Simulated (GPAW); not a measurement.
# Energy mapping worked by hand: 1 ML Fe on Ta(110), 1 substrate layers

Can a spin model with one coupling foretell the energy of a further order of 1 ML Fe on Ta(110), 1 substrate layers?

Program: GPAW 26.7.0. Level of theory: PBE; plane waves with GPAW's PAW setups, scalar-relativistic. Results are calculated unless marked as measured.

### Step 1. Set-up

The cell holds 2 atoms: 1 Ta and 1 Fe. Its edges and angles: a = 2.860 Å, b = 2.860 Å, c = 16.124 Å, α = 90.0°, β = 90.0°, γ = 109.5°. pseudomorphic film on the substrate's lattice, hard-sphere layer spacings, unrelaxed, 14 A of vacuum. Vacuum lies along c.

### Step 2. The parallel order

All energies count from this run.

The input, order1.py:

```python
import json
import numpy as np
from ase import Atoms
from ase.parallel import paropen, parprint
from gpaw import GPAW

atoms = Atoms(['Ta', 'Fe'],
    cell=[[1.65128, -2.335263, 0.0],
         [1.65128, 2.335263, 0.0],
         [0.0, 0.0, 16.123593]],
    scaled_positions=[[0.0, 0.0, 0.434146],
         [0.5, 0.5, 0.565854]],
    pbc=True,
    magmoms=[0.0, 2.8])
atoms.calc = GPAW(mode={'name': 'pw', 'ecut': 550},
    xc='PBE',
    kpts={'size': (10, 10, 1), 'gamma': True},
    occupations={'name': 'fermi-dirac', 'width': 0.05},
    convergence={'density': 0.0001, 'energy': 1e-05},
    maxiter=200,
    symmetry={'tolerance': 1e-4},
    txt='order1.txt')
e = atoms.get_potential_energy(force_consistent=True)
res = {'free_energy': e, 'energy_sigma0': atoms.get_potential_energy(), 'fermi_energy': atoms.calc.get_fermi_level()}
res['moments'] = atoms.get_magnetic_moments().tolist()
res['total'] = atoms.get_magnetic_moment()
parprint('site moments (muB):', np.round(res['moments'], 3))
parprint(f"total moment: {res['total']:.3f} muB")
parprint(f'free energy: {e:.6f} eV')
atoms.calc.write('order1.gpw')
with paropen('results.json', 'w') as f:
    json.dump(res, f)
```

Launch:

```sh
$ OMP_NUM_THREADS=1 mpirun -n 2 gpaw python order1.py > order1.log
```

Log:

```text
site moments (muB): [-0.132  2.658]
total moment: 2.538 muB
free energy: -16.237282 eV

--- order1.txt ---
Input parameters:
  mode=PW(ecut=550),
  convergence={'density': 0.0001, 'energy': 1e-05},
  kpts=MonkhorstPack(size=(10, 10, 1), gamma=True),
  maxiter=200,
  occupations=Occupations(name='fermi-dirac', width=0.05),
  symmetry=Symmetry(tolerance=0.0001),
  xc=XC(name='PBE')

Diagonalizing LCAO Hamiltonian
[...]
|          5 |        -4.751 |     1.000 |        -4.291 |     1.000 |
|          6 |        -3.169 |     1.000 |        -1.580 |     1.000 |
[...]
|         15 |         3.125 |     0.000 |         3.184 |     0.000 |
|         16 |         3.571 |     0.000 |         3.477 |     0.000 |
|         17 |         3.724 |     0.000 |         3.702 |     0.000 |
|         18 |         4.019 |     0.000 |         4.042 |     0.000 |

No gap
No difference between direct/indirect transitions

[key lines of the parts left out:]
Free energy:     -16.237282
Converged in 18 steps
dipole moment: (-11.874371, 0.000000, 0.052032)  # |e|*Ang
Fermi level: -0.418
```

Wall time 25 s (2 MPI ranks of Intel Xeon 6975P-C (Granite Rapids), shared host); peak memory 0.53 GiB; 49 s of CPU time.

Spin moment in the augmentation sphere by atom:

| atom | spin moment in the augmentation sphere (μB) |
| --- | --- |
| Ta1 | -0.13 |
| Fe2 | 2.66 |

This step gave:

```
magnetization : 2.538 μB
final state   : ferromagnetic
```

After 18 cycles the largest moment stands at 2.66 μB.

### Step 3. The orders used for the fit

The other orders were run with the same settings, on meshes that hold the same points. Free energies (smearing 0.05 eV, its entropy term included) are divided by the number of Fe atoms; q is in fractions of the reciprocal vectors of the first run's cell.

| order | atoms | mesh | free energy (eV) | eV per Fe | largest moment (μB) |
| --- | --- | --- | --- | --- | --- |
| F + | 2 | 10×10×1 | -16.2373 | -16.2373 | 2.66 |
| AF q=(0,1/2,0) +- | 4 | 10×5×1 | -32.3492 | -16.1746 | 2.65 |

### Step 4. Counting neighbours

With E = −Σ J e_i·e_j over ordered pairs of unit vectors, turning a neighbour from parallel to opposed costs 2J a Fe atom. So an order lies 2 Σ n J over the parallel one, n being the opposed neighbours in each shell.

| shell | distance (Å) | neighbours | opposed in AF q=(0,1/2,0) +- | opposed in AF q=(1/2,1/2,0) +- |
| --- | --- | --- | --- | --- |
| J1 | 2.86 | 4 | 2 | 4 |
| J2 | 3.30 | 2 | 2 | 0 |

Only J1 is kept.

### Step 5. Solving

```
2 × 2 × J1 = +62.70 meV    (AF q=(0,1/2,0) +-)
J1 = +15.68 meV
```

### Step 6. The test

The couplings now give the orders that were left out:

```
2 × 4 × (+15.68) = +125.44 meV    (AF q=(1/2,1/2,0) +-)
```

The runs themselves:

| order | atoms | mesh | free energy (eV) | eV per Fe | largest moment (μB) | over the parallel order (meV) | foretold (meV) |
| --- | --- | --- | --- | --- | --- | --- | --- |
| AF q=(1/2,1/2,0) +- | 4 | 5×10×1 | -32.3294 | -16.1647 | 2.63 | +72.57 | +125.44 |

### Step 7. One more shell

The miss asks for the next shell, which takes one more order into the fit and leaves none for a test.

```
2 × 2 × J1 + 2 × 2 × J2 = +62.70 meV    (AF q=(0,1/2,0) +-)
2 × 4 × J1 = +72.57 meV    (AF q=(1/2,1/2,0) +-)
J1 = +9.07 meV
J2 = +6.60 meV
```

### Step 8. Results

| Item | Value |
| --- | --- |
| J1 (Fe–Fe at 2.86 Å) | 15.7 meV |
| largest miss on the orders left out | 53 meV |
| J1 with 2 shells | 9.07 meV |
| J2 with 2 shells | 6.6 meV |

In words: The model misses the order left out by 53 meV, 73 % of the span of the orders, so it fails: these couplings alone don't describe the crystal. With the next shell added the couplings are J1 = +9.07 and J2 = +6.60 meV, untested. The first dropped shell that the test feels is J2 at 3.30 Å. The site moments spread by 1.2 % over the orders. In a metal couplings reach far, and the mesh was not tested. The couplings are effective ones: further shells with opposed neighbours are folded into them or show in the miss. No mean-field temperature is given: it needs a model that holds, an unfrustrated order and couplings in all three dimensions.

[Logs and program files are shortened in this print: banners, set-up blocks, solver, clock and traceback lines can be left out without a mark of their own.]

[Logs are printed without paths, hosts, clocks, repeated set-up lines and the standing remarks that a program may print on its own settings, such as how far it seeks lower states.]

[Hosts, paths, dates, database ids (printed as entryN), source tags and the programs' standing remarks are cut or masked in the printed files.]

[Where a cell is said to come from a database of computed structures, the database is the Materials Project.]
